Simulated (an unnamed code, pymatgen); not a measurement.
# An unknown phase: cell and symmetry from its lines

Radiation: neutrons of λ = 1.909 Å. One phase. Its formula is LaTi2Ga2.

The pattern is calculated, not measured: kinematic powder neutron diffraction, constant wavelength, bound coherent scattering lengths of natural elements, Lorentz factor 1/(sin² θ cos θ), nuclear scattering alone (pymatgen; isotropic B of 0.93 Å² (La), 1.06 Å² (Ga) and 1.36 Å² (Ti)). Listed are lines of intensity 0.5 or more between 10° and 95°.

```
2θ (°)   d (Å)      I
18.321  5.9957   73.9
27.800  3.9733    3.6
37.132  2.9978    8.4
37.392  2.9777  100.0
38.445  2.8991   50.0
41.943  2.6669    3.3
53.914  2.1056   14.8
54.518  2.0840   54.9
57.057  1.9986    1.3
57.431  1.9866   32.2
61.733  1.8605    1.5
67.279  1.7230   10.9
68.148  1.7037   35.2
70.226  1.6594    2.8
73.959  1.5868    2.9
79.106  1.4989    2.2
79.746  1.4889    7.8
80.244  1.4812   57.5
82.368  1.4496    2.8
82.685  1.4450   17.6
90.946  1.3389   31.9
91.418  1.3335    6.7
91.575  1.3317   42.5
92.223  1.3244   11.4
94.484  1.3000    2.0
```

Q: What are the crystal system, the lattice parameters and the possible space groups?

The lines index on tetragonal axes, where 1/d² = (h² + k²)/a² + l²/c². Least squares over the listed lines gives 1/a² = 0.056389 and 1/c² = 0.006954 Å⁻².

| 2θ (°) | 1/d² obs | hkl | 1/d² calc |
| --- | --- | --- | --- |
| 18.321 | 0.02782 | 002 | 0.02782 |
| 27.800 | 0.06334 | 101 | 0.06334 |
| 37.132 | 0.11127 | 004 | 0.11127 |
| 37.392 | 0.11278 | 110 | 0.11278 |
| 38.445 | 0.11898 | 103 | 0.11898 |
| 41.943 | 0.14060 | 112 | 0.14060 |
| 53.914 | 0.22556 | 200 | 0.22556 |
| 54.518 | 0.23025 | 105 | 0.23025 |
| 57.057 | 0.25036 | 006 | 0.25036 |
| 57.431 | 0.25338 | 202 | 0.25337 |
| 61.733 | 0.28890 | 211 | 0.28890 |
| 67.279 | 0.33683 | 204 | 0.33683 |
| 68.148 | 0.34453 | 213 | 0.34454 |
| 70.226 | 0.36314 | 116 | 0.36314 |

(The table shows the first 14 lines; the rest index alike.) Cell: a = 4.2112 Å, c = 11.9913 Å; volume 212.7 Å³.

All indices obey h+k+l=2n, so the lattice is body-centred (I). The space group sets no further condition on zones or rows. Absences alone leave I4, I-4, I4/m, I422, I4mm, I-4m2, I-42m and I4/mmm; intensities must choose among them.

In the model, 2 formula units of LaTi2Ga2 fill the cell, 21.3 Å³ a site, density 5.84 g/cm³.

The pattern was computed from this structure, LaTi2Ga2, I4/mmm (no. 139):

| site | atom | x | y | z |
| --- | --- | --- | --- | --- |
| 2a | La | 0 | 0 | 0 |
| 4e | Ga | 1/2 | 1/2 | 0.1098 |
| 4d | Ti | 1/2 | 0 | 1/4 |

The structure is made up (other elements in a known structure type) and was relaxed with DFT (r2SCAN) in that symmetry; it need not be stable.

Run times and hardware (LaTi2Ga2), all on 4 threads of Arm Neoverse V2, shared host:

| program | run | level | atoms | k-mesh | cutoff | wall time |
| --- | --- | --- | --- | --- | --- | --- |
| pymatgen | neutron powder pattern | – | – | – | – | 1.1 s |
| unnamed code | cell relaxation | r2SCAN | 5 | 9×9×9 | 500 eV | 61 s |

[Logs are printed without paths, hosts, clocks, repeated set-up lines and the standing remarks that a program may print on its own settings, such as how far it seeks lower states.]

[A formula made up here can match a known compound.]
